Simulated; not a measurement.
**NO on Ag(100): change of the work function**

Wanted: Δφ(θ) for NO/Ag(100), starting from the bridge site.

Program: an electronic-structure code. Level of theory: plane-wave DFT, RPBE, built-in PAW, in the first sound run; inputs show where later runs differ. Results are calculated unless marked as measured.

## (1) Set-up

The cell holds 4 atoms: 4 Ag. Cell: a = 2.892 Å, b = 2.892 Å, c = 24.135 Å, α = 90.0°, β = 90.0°, γ = 90.0°. Vacuum lies along c.

Coordinates:

```cif
data_structure
_symmetry_space_group_name_H-M 'P 1'
_symmetry_Int_Tables_number 1
_cell_length_a 2.8921
_cell_length_b 2.8921
_cell_length_c 24.1350
_cell_angle_alpha 90.000
_cell_angle_beta 90.000
_cell_angle_gamma 90.000
_cell_volume 201.87
loop_
_atom_site_label
_atom_site_type_symbol
_atom_site_fract_x
_atom_site_fract_y
_atom_site_fract_z
_atom_site_occupancy
Ag1 Ag 0.50000 0.50000 0.37290 1
Ag2 Ag 0.00000 0.00000 0.45763 1
Ag3 Ag 0.50000 0.50000 0.54237 1
Ag4 Ag 0.00000 0.00000 0.62710 1
```

## (2) The clean slab

The bare slab comes first, as the zero from which every change is counted. The two lowest layers are held at bulk places and the upper ones relax. The dipole correction removes the false field that a one-sided slab makes across the periodic vacuum, so each face gets a flat vacuum level of its own.

File input.yaml:

```yaml
crystal:
  lattice:
    - [2.8920667351, 0.0, 0.0]
    - [0.0, 2.8920667351, 0.0]
    - [0.0, 0.0, 24.135]
  atoms:
    - { symbol: Ag, position: [0.5, 0.5, 0.3729024239] }
    - { symbol: Ag, position: [0.0, 0.0, 0.4576341413] }
    - { symbol: Ag, position: [0.5, 0.5, 0.5423658587] }
    - { symbol: Ag, position: [0.0, 0.0, 0.6270975761] }
kpoints:
  mp_grid: { grid: [10, 10, 1] }
hamiltonian:
  xc: rpbe
scf:
  occupations: { method: fermi_dirac, width: 0.1 }
  convergence: { dr2_threshold: 1.0e-08 }
efield:
  axis: 3
  dipole_correction: true
  ramp_position: 0.97
  ramp_width: 0.06
relax:
  f_tol: 0.02
  max_steps: 60
  constraints: [{ sites: [0, 1] }]
output:
  write_potential: true
  write_density: true
  volumetric_format: npy
```

Run with:

```
> dft run input.yaml --threads 8 --pin off --max-ram 12288MiB --backend cpu --events-out ev --progress --plain --runs-dir out
```

Numbers of over 12 decimals in the logs are rounded to 6 here.

What it wrote:

```text
Engine: dft, aarch64-unknown-linux-gnu
Pseudopotentials: kind: paw
Pseudopotential: Ag, paw, valence charge 19, recommended cutoff 420 eV (normal), Ag.paw
Functional definition: RPBE
  parameter kappa = 0.804
  parameter beta = 0.066725
  exchange = rpbe_x(kappa = kappa, mu = beta*pi^2/3)
  correlation = pbe_c(beta = beta)
Crystal: 4 atoms, lattice volume = 201.866 Å³
Basis set: ecut = 420 eV, 3917 PW (Γ), exchange–correlation on 40×40×324 points (8 copies of the dense FFT grid, shifted against one another)
Bands: 46, of which v1, the nominal top of the filled ones, is band 38 counted from 1 (37 counted from 0)
Symmetry: 8 space group operations
k-points: 21 of 100
Non-local potential: Ag, projectors of the file, l = 0: 3, l = 1: 2, l = 2: 2, l = 3: 1
PAW form: soft (Blöchl's): semilocal exchange-correlation on the pseudo side does not see the compensation charge
PAW frozen core: Ag, regenerated for the run's functional, and the local potential with it (the file was generated under x = pbe(κ = 0.804, μ = 0.219515), c = pbe(β = 0.066725))
PAW one-centre angular grid: Ag, 590 points (default); XC on 64 Gauss nodes
Initial density: superposition of atomic densities (neutral atoms: chi_scale 0, normalization atom), corrected by the library's trained network
Initial wavefunctions: pseudopotential atomic-orbital guess
Functional: x = rpbe, c = pbe(β = 0.066725)
SCF iter   1: F=—  HF=-30393.443073 eV  |F-HF|=—  |Δ(HF+E_count)|=         —  Δρ=3.57e-3  dr2=2.55e-2  ethr=1.77e-3  p=0.000 e·Å  D=3.51e-13 V/Å  ΔV_dip=-0.00 eV  dr2_dipole=2.47e-9  V_vac-E_F(+/−)=4.00/4.00 eV  ⟨swp⟩=7.9  Hψ=4121  notcnv=0  defer=6
efield: sawtooth ramp at fractional position 0.9700 (set: `efield.ramp_position`, or a place that a band, a saddle search or an elastic batch's reference lends), width 0.0600; the density the first Hamiltonian is built on has a dipole p = 0.000 e·Å; the dipole correction subtracts the counter field D = 3.51e-13 V/Å, which shifts the + side's vacuum level by -0.00 eV against the − side's; the planar-averaged density in the ramp window peaks in size at 4.8e-6 e/Å³
preconditioner: auto → LDOS  [insulator: Δε(μ)=0.285 eV  Ē_g=9.024 eV  σ=0.100 eV  W_gap=0.52  n_scr=44 (ndim 8)  ℏωp=17.3 eV  f_vac=0.610  D(μ)=0.86/eV (n_scr^D=6)  ε∞_Penn≈4.7  β→1.0]
SCF iter   2: F=—  HF=-30393.460053 eV  |F-HF|=—  |Δ(HF+E_count)|=   1.70e-2  Δρ=6.16e-3  dr2=6.49e-2  ethr=3.36e-5  p=-0.000 e·Å  D=-3.26e-6 V/Å  ΔV_dip=0.00 eV  dr2_dipole=5.12e-9  V_vac-E_F(+/−)=3.96/3.96 eV  ⟨swp⟩=2.6  Hψ=2125  notcnv=0  defer=36
SCF iter   3: F=—  HF=-30393.441170 eV  |F-HF|=—  |Δ(HF+E_count)|=   1.89e-2  Δρ=3.83e-4  dr2=2.03e-4  ethr=3.36e-5  p=0.000 e·Å  D=1.35e-6 V/Å  ΔV_dip=-0.00 eV  dr2_dipole=1.63e-9  V_vac-E_F(+/−)=3.99/3.99 eV  ⟨swp⟩=2.0  Hψ=1812  notcnv=0  defer=36
SCF iter   4: F=—  HF=-30393.441091 eV  |F-HF|=—  |Δ(HF+E_count)|=   7.86e-5  Δρ=1.98e-4  dr2=6.55e-5  ethr=2.67e-7  p=0.000 e·Å  D=8.72e-7 V/Å  ΔV_dip=-0.00 eV  dr2_dipole=2.69e-10  V_vac-E_F(+/−)=3.99/3.99 eV  ⟨swp⟩=3.0  Hψ=2027  notcnv=0  defer=36
SCF iter   5: F=—  HF=-30393.441123 eV  |F-HF|=—  |Δ(HF+E_count)|=   3.20e-5  Δρ=3.50e-5  dr2=3.02e-6  ethr=8.62e-8  p=0.000 e·Å  D=5.91e-7 V/Å  ΔV_dip=-0.00 eV  dr2_dipole=2.14e-11  V_vac-E_F(+/−)=3.99/3.99 eV  ⟨swp⟩=2.0  Hψ=1391  notcnv=0  defer=36
SCF iter   6: F=—  HF=-30393.441090 eV  |F-HF|=—  |Δ(HF+E_count)|=   3.34e-5  Δρ=8.07e-6  dr2=2.66e-7  ethr=3.97e-9  p=-0.000 e·Å  D=-6.57e-8 V/Å  ΔV_dip=0.00 eV  dr2_dipole=1.33e-11  V_vac-E_F(+/−)=3.99/3.99 eV  ⟨swp⟩=2.2  Hψ=1502  notcnv=0  defer=34
SCF iter   7: F=—  HF=-30393.441090 eV  |F-HF|=—  |Δ(HF+E_count)|=   7.72e-8  Δρ=3.48e-6  dr2=4.99e-8  ethr=3.50e-10  p=-0.000 e·Å  D=-6.94e-8 V/Å  ΔV_dip=0.00 eV  dr2_dipole=5.33e-15  V_vac-E_F(+/−)=3.99/3.99 eV  ⟨swp⟩=2.0  Hψ=1393  notcnv=0  defer=34
SCF iter   8: F=-30393.441090 eV  HF=-30393.441090 eV  |F-HF|=2.40e-9  |Δ(HF+E_count)|=   2.62e-9  Δρ=8.62e-7  dr2=1.73e-9  ethr=1.32e-11  p=-0.000 e·Å  D=-3.54e-8 V/Å  ΔV_dip=0.00 eV  dr2_dipole=9.47e-14  V_vac-E_F(+/−)=3.99/3.99 eV  ⟨swp⟩=9.0  Hψ=6087  notcnv=0
SCF 1 converged in 8 iterations: F = -30393.441090 eV  dr2 = 1.73e-9
  greatest PAW one-centre occupation: 1.000 electrons in one spin orbital (limit 2), on the Ag atom at site 1 (counted from 0), in its partial waves of l = 0
relax step   1: F+E_penalty+E_count = -30393.44108994 eV  Δ(F+E_penalty+E_count) = +0.000e0 eV  max|allowed force component| = 3.189e-1 eV/Å  Δτ_max = 0.0000 Å  (8 SCF iters, accepted)
Initial density: handed on by an earlier stage of this run
Initial wavefunctions: those handed on with the density
iter 1 solved again at ethr=4.07e-5 eV; its pass at ethr=3.10e-3 eV (dr2=3.09e-2 eV) is discarded
SCF iter   1: F=—  HF=-30393.493217 eV  |F-HF|=—  |Δ(HF+E_count)|=         —  Δρ=3.70e-3  dr2=2.69e-2  ethr=4.07e-5  p=0.000 e·Å  D=2.10e-7 V/Å  ΔV_dip=-0.00 eV  dr2_dipole=2.92e-4  V_vac-E_F(+/−)=4.01/4.01 eV  ⟨swp⟩=2.0  Hψ=3852  notcnv=0  defer=34
efield: sawtooth ramp at fractional position 0.9700 (set: `efield.ramp_position`, or a place that a band, a saddle search or an elastic batch's reference lends), width 0.0600; the density the first Hamiltonian is built on has a dipole p = 0.000 e·Å; the dipole correction subtracts the counter field D = 2.10e-7 V/Å, which shifts the + side's vacuum level by -0.00 eV against the − side's; the planar-averaged density in the ramp window peaks in size at 5.9e-7 e/Å³
preconditioner: auto → LDOS  [metal: Δε(μ)=0.168 eV  Ē_g=8.867 eV  σ=0.100 eV  W_gap=0.38  n_scr=44 (ndim 8)  ℏωp=17.3 eV  f_vac=0.603  D(μ)=0.98/eV (n_scr^D=6)  β→1.0]
SCF iter   2: F=—  HF=-30393.492527 eV  |F-HF|=—  |Δ(HF+E_count)|=   6.90e-4  Δρ=3.08e-3  dr2=3.09e-2  ethr=3.54e-5  p=0.001 e·Å  D=1.30e-3 V/Å  ΔV_dip=-0.03 eV  dr2_dipole=3.02e-3  V_vac-E_F(+/−)=3.96/4.00 eV  ⟨swp⟩=2.0  Hψ=1723  notcnv=0  defer=34
SCF iter   3: F=—  HF=-30393.485637 eV  |F-HF|=—  |Δ(HF+E_count)|=   6.89e-3  Δρ=6.57e-4  dr2=1.10e-3  ethr=3.54e-5  p=-0.001 e·Å  D=-6.45e-4 V/Å  ΔV_dip=0.02 eV  dr2_dipole=1.63e-4  V_vac-E_F(+/−)=4.02/4.00 eV  ⟨swp⟩=2.0  Hψ=1534  notcnv=0  defer=34
SCF iter   4: F=—  HF=-30393.485737 eV  |F-HF|=—  |Δ(HF+E_count)|=   1.00e-4  Δρ=6.46e-4  dr2=8.10e-4  ethr=1.45e-6  p=-0.001 e·Å  D=-7.02e-4 V/Å  ΔV_dip=0.02 eV  dr2_dipole=3.92e-6  V_vac-E_F(+/−)=4.02/4.00 eV  ⟨swp⟩=2.2  Hψ=1722  notcnv=0  defer=34
SCF iter   5: F=—  HF=-30393.485543 eV  |F-HF|=—  |Δ(HF+E_count)|=   1.94e-4  Δρ=1.08e-4  dr2=2.70e-5  ethr=1.07e-6  p=-0.001 e·Å  D=-9.02e-4 V/Å  ΔV_dip=0.02 eV  dr2_dipole=8.83e-9  V_vac-E_F(+/−)=4.02/4.00 eV  ⟨swp⟩=2.0  Hψ=1443  notcnv=0  defer=34
SCF iter   6: F=—  HF=-30393.485581 eV  |F-HF|=—  |Δ(HF+E_count)|=   3.85e-5  Δρ=2.76e-5  dr2=1.92e-6  ethr=3.56e-8  p=-0.001 e·Å  D=-1.00e-3 V/Å  ΔV_dip=0.02 eV  dr2_dipole=2.45e-7  V_vac-E_F(+/−)=4.02/4.00 eV  ⟨swp⟩=2.0  Hψ=1678  notcnv=0  defer=35
SCF iter   7: F=—  HF=-30393.485575 eV  |F-HF|=—  |Δ(HF+E_count)|=   5.98e-6  Δρ=5.81e-6  dr2=1.05e-7  ethr=2.53e-9  p=-0.001 e·Å  D=-1.06e-3 V/Å  ΔV_dip=0.03 eV  dr2_dipole=2.72e-8  V_vac-E_F(+/−)=4.03/4.00 eV  ⟨swp⟩=2.0  Hψ=1412  notcnv=0  defer=36
SCF iter   8: F=—  HF=-30393.485575 eV  |F-HF|=—  |Δ(HF+E_count)|=   6.36e-8  Δρ=3.86e-6  dr2=3.40e-8  ethr=1.38e-10  p=-0.001 e·Å  D=-1.08e-3 V/Å  ΔV_dip=0.03 eV  dr2_dipole=2.52e-9  V_vac-E_F(+/−)=4.03/4.00 eV  ⟨swp⟩=2.6  Hψ=1863  notcnv=0  defer=36
SCF iter   9: F=-30393.485575 eV  HF=-30393.485575 eV  |F-HF|=1.93e-10  |Δ(HF+E_count)|=   7.29e-9  Δρ=8.41e-7  dr2=1.68e-9  ethr=1.32e-11  p=-0.001 e·Å  D=-1.09e-3 V/Å  ΔV_dip=0.03 eV  dr2_dipole=1.38e-10  V_vac-E_F(+/−)=4.03/4.00 eV  ⟨swp⟩=6.8  Hψ=5942  notcnv=0
SCF 2 converged in 9 iterations: F = -30393.485575 eV  dr2 = 1.68e-9
relax step   2: F+E_penalty+E_count = -30393.48557543 eV  Δ(F+E_penalty+E_count) = -4.449e-2 eV  max|allowed force component| = 8.026e-2 eV/Å  Δτ_max = 0.1922 Å  (9 SCF iters, accepted)
SCF iter   1: F=—  HF=-30393.488524 eV  |F-HF|=—  |Δ(HF+E_count)|=         —  Δρ=1.04e-3  dr2=2.13e-3  ethr=2.83e-5  p=-0.001 e·Å  D=-1.09e-3 V/Å  ΔV_dip=0.03 eV  dr2_dipole=1.88e-5  V_vac-E_F(+/−)=4.03/4.01 eV  ⟨swp⟩=4.5  Hψ=2610  notcnv=0  defer=35
efield: sawtooth ramp at fractional position 0.9700 (set: `efield.ramp_position`, or a place that a band, a saddle search or an elastic batch's reference lends), width 0.0600; the density the first Hamiltonian is built on has a dipole p = -0.001 e·Å; the dipole correction subtracts the counter field D = -1.09e-3 V/Å, which shifts the + side's vacuum level by +0.03 eV against the − side's; the planar-averaged density in the ramp window peaks in size at 7.4e-7 e/Å³
preconditioner: auto → LDOS  [metal: Δε(μ)=0.196 eV  Ē_g=8.836 eV  σ=0.100 eV  W_gap=0.44  n_scr=44 (ndim 8)  ℏωp=17.3 eV  f_vac=0.601  D(μ)=1.02/eV (n_scr^D=6)  β→1.0]
SCF iter   2: F=—  HF=-30393.488616 eV  |F-HF|=—  |Δ(HF+E_count)|=   9.22e-5  Δρ=9.72e-4  dr2=2.81e-3  ethr=2.80e-6  p=-0.001 e·Å  D=-6.34e-4 V/Å  ΔV_dip=0.02 eV  dr2_dipole=3.15e-4  V_vac-E_F(+/−)=4.02/4.01 eV  ⟨swp⟩=2.1  Hψ=1842  notcnv=0  defer=35
SCF iter   3: F=—  HF=-30393.488020 eV  |F-HF|=—  |Δ(HF+E_count)|=   5.96e-4  Δρ=2.86e-4  dr2=1.69e-4  ethr=2.80e-6  p=-0.002 e·Å  D=-1.40e-3 V/Å  ΔV_dip=0.03 eV  dr2_dipole=1.51e-5  V_vac-E_F(+/−)=4.04/4.01 eV  ⟨swp⟩=2.0  Hψ=1532  notcnv=0  defer=35
SCF iter   4: F=—  HF=-30393.488008 eV  |F-HF|=—  |Δ(HF+E_count)|=   1.21e-5  Δρ=2.22e-4  dr2=9.07e-5  ethr=2.23e-7  p=-0.002 e·Å  D=-1.39e-3 V/Å  ΔV_dip=0.03 eV  dr2_dipole=5.85e-7  V_vac-E_F(+/−)=4.04/4.01 eV  ⟨swp⟩=2.1  Hψ=1674  notcnv=0  defer=35
SCF iter   5: F=—  HF=-30393.488028 eV  |F-HF|=—  |Δ(HF+E_count)|=   1.97e-5  Δρ=8.81e-5  dr2=1.50e-5  ethr=1.19e-7  p=-0.002 e·Å  D=-1.46e-3 V/Å  ΔV_dip=0.04 eV  dr2_dipole=1.27e-7  V_vac-E_F(+/−)=4.04/4.01 eV  ⟨swp⟩=2.0  Hψ=1208  notcnv=0  defer=35
SCF iter   6: F=—  HF=-30393.488000 eV  |F-HF|=—  |Δ(HF+E_count)|=   2.83e-5  Δρ=2.66e-5  dr2=1.26e-6  ethr=1.97e-8  p=-0.002 e·Å  D=-1.50e-3 V/Å  ΔV_dip=0.04 eV  dr2_dipole=6.88e-9  V_vac-E_F(+/−)=4.04/4.01 eV  ⟨swp⟩=2.0  Hψ=1437  notcnv=0  defer=35
SCF iter   7: F=—  HF=-30393.487990 eV  |F-HF|=—  |Δ(HF+E_count)|=   9.60e-6  Δρ=4.66e-6  dr2=4.60e-8  ethr=1.66e-9  p=-0.002 e·Å  D=-1.52e-3 V/Å  ΔV_dip=0.04 eV  dr2_dipole=1.40e-9  V_vac-E_F(+/−)=4.04/4.01 eV  ⟨swp⟩=2.0  Hψ=1671  notcnv=0  defer=35
SCF iter   8: F=-30393.487990 eV  HF=-30393.487990 eV  |F-HF|=3.50e-9  |Δ(HF+E_count)|=   1.37e-8  Δρ=8.01e-7  dr2=1.37e-9  ethr=1.32e-11  p=-0.002 e·Å  D=-1.53e-3 V/Å  ΔV_dip=0.04 eV  dr2_dipole=1.64e-10  V_vac-E_F(+/−)=4.04/4.01 eV  ⟨swp⟩=9.0  Hψ=5979  notcnv=0
SCF 3 converged in 8 iterations: F = -30393.487990 eV  dr2 = 1.37e-9
relax step   3: F+E_penalty+E_count = -30393.48798993 eV  Δ(F+E_penalty+E_count) = -2.414e-3 eV  max|allowed force component| = 1.070e-2 eV/Å  Δτ_max = 0.0562 Å  (8 SCF iters, accepted)
NSCF: frozen V_eff on 21 k-points
the band table was solved once a step of the walk had ended and its energy, with any forces and stress, was formed, with the checks that follow a solve (5068 applications of the Hamiltonian). They found nothing against the state; the energy, forces and stress were not computed again (output.eigenvalues in the input reference)
SCF converged after 8 iterations
Free energy (F): -30393.487990 eV
Harris-Foulkes:  -30393.487990 eV  (|F-HF|=3.50e-9)
Internal energy: -30393.453051 eV  (E = F + TS)
E sigma→0 (E₀):  -30393.470521 eV
Entropy (-TS):   -0.034939 eV (-8.735 meV/atom)
Fermi energy:    3.299277 eV
Dipole field:    D = -0.001545 V/Å  (p = -0.001724 e·Å, saw-weighted, corrected)
Work function:   Φ+ = 4.0426 eV   Φ− = 4.0053 eV
Levels:          The Fermi level and band energies are counted from a zero that moves with the ramp; work functions are not
--- Per-component energies (eV) ---
  E_band       = -1994.612124
  E_kinetic    = 2108.565166
  E_local      = -116757.983262  (includes V_loc(G=0)·N_el)
  E_nonlocal   = 317.832247
  E_hartree    = 57460.596880
  E_xc         = -738.430384
  E_vxc        = -936.067814  (∫ρ·V_xc dr)
  E_paw        = -15641.821875  (= ΣΔE_a)
  E_vpaw       = -1648.170334  (= ΣTr[D̂ρ^β])
  E_aug_tail   = 0.001341  (compensation charges beyond the density's cutoff)
  E_efield     = 0.000001  (sawtooth field / dipole correction)
  E_vefield    = 0.011558  (∫n·V_field dr)
  E_ewald      = 42858.229372
  E_core_change = -0.442538  (= ΣΔE_core)
  E_smearing   = -0.034939  (= −TS)
  E_closure    = -0.000000  (closes the sum)
  Σ components = -30393.487990   (vs F -30393.487990, Δ=0.00e0)
--- Forces (eV/Å), atoms counted from 1 ---
  atom   1  Ag    -0.00000000     0.00000000    -0.29462760
  atom   2  Ag     0.00000000     0.00000000     0.29114057
  atom   3  Ag     0.00000000     0.00000000    -0.00720674
  atom   4  Ag    -0.00000000     0.00000000     0.01069810
  max |Σ_I F_I| component: 4.34e-6 eV/Å
--- Band table (eV; the first three rows and the last of 21) ---
  k-point 0: bands = [... 34 lower, 0.1885, 0.2568, 0.3061, 0.3061, 0.5375, 2.9538, 4.4044, 7.0854, ... 4 higher]
  k-point 1: bands = [... 34 lower, 0.0528, 0.0984, 0.1949, 0.3307, 0.9408, 3.2329, 4.7823, 7.2579, ... 4 higher]
  k-point 2: bands = [... 34 lower, -0.0194, 0.0091, 0.1851, 0.3079, 1.5995, 3.9440, 5.7266, 7.7712, ... 4 higher]
  k-point 20: bands = [... 34 lower, 0.6891, 0.7458, 5.8659, 5.8659, 7.5963, 7.5963, 9.9589, 9.9589, ... 4 higher]
--- Relaxed structure (3 steps of the walk, 3 accepted, 0 SCFs on fresh bases) ---
  F+E_penalty+E_count = -30393.48798993 eV   max|allowed force component| = 1.070e-2 eV/Å
  atoms:
    - { symbol: Ag, position: [0.5, 0.5, 0.3729024239] }
    - { symbol: Ag, position: [0.0, 0.0, 0.4576341413] }
    - { symbol: Ag, position: [0.5, 0.5, 0.548380] }
    - { symbol: Ag, position: [0, 0.0, 0.637390] }
```

Run time: 7 s. Hardware: 8 threads of Arm Neoverse V2, shared host; peak memory 0.7 GiB.

The steps of the relaxation:

| step | energy less that of the first step (eV) | largest force component (eV/Å) |
| --- | --- | --- |
| 1 | 0.0000 | 0.3189 |
| 2 | -0.0445 | 0.0803 |
| 3 | -0.0469 | 0.0107 |

Forces are held to the 8 operations that the run works with; a distortion that breaks them can't arise in this run.

The atoms that moved most (Å):

| atom | dx | dy | dz | length |
| --- | --- | --- | --- | --- |
| Ag4 | 0.000 | 0.000 | 0.248 | 0.248 |
| Ag3 | 0.000 | 0.000 | 0.145 | 0.145 |

Numbers from this step:

* energy at zero smearing: -30393.4705 eV
* work function, upper face: 4.043 eV
* work function, lower face: 4.005 eV
* dipole along the normal: -0.001724 e·Å
* step between the vacuum levels: 0.03728 eV

Running mean over 2.045 Å of the planar mean; the ramp of the sawtooth is left out. Table of electron's electrostatic potential energy less the Fermi level by z:

| z (Å) | electron's electrostatic potential energy less the Fermi level (eV) |
| --- | --- |
| 3.0 | 4.01 |
| 3.5 | 4.01 |
| 4.0 | 4.00 |
| 4.5 | 4.00 |
| 5.0 | 4.00 |
| 5.5 | 3.99 |
| 6.0 | 3.95 |
| 6.5 | 3.82 |
| 7.0 | 3.39 |
| 7.5 | 1.71 |
| 8.0 | -1.47 |
| 8.5 | -4.50 |
| 9.0 | -5.83 |
| 9.5 | -6.08 |
| 10.0 | -6.13 |
| 10.5 | -6.14 |
| 11.0 | -6.07 |
| 11.5 | -5.63 |
| 12.0 | -5.19 |
| 12.5 | -5.31 |
| 13.0 | -5.81 |
| 13.5 | -5.85 |
| 14.0 | -5.50 |
| 14.5 | -5.43 |
| 15.0 | -5.68 |
| 15.5 | -5.59 |
| 16.0 | -3.86 |
| 16.5 | -0.625 |
| 17.0 | 2.31 |
| 17.5 | 3.58 |
| 18.0 | 3.91 |
| 18.5 | 4.00 |
| 19.0 | 4.03 |
| 19.5 | 4.04 |
| 20.0 | 4.04 |
| 20.5 | 4.04 |
| 21.0 | 4.04 |

The relaxation took 3 steps and lowered the energy by 0.047 eV; the largest force on the free atoms ends at 0.011 eV/Å.

The work function of the upper face is 4.04 eV.

[end of part 1 of 5]

[Logs are printed without paths, hosts, clocks, repeated set-up lines and the standing remarks that a program may print on its own settings, such as how far it seeks lower states.]

[Hosts, paths, dates, database ids (printed as entryN), source tags and the programs' standing remarks are cut or masked in the printed files.]

[Maps of the electrostatic potential energy from the program leave out the sawtooth potential of an applied field or a dipole correction, so their vacuum need not be flat; planar profiles and work functions include it.]
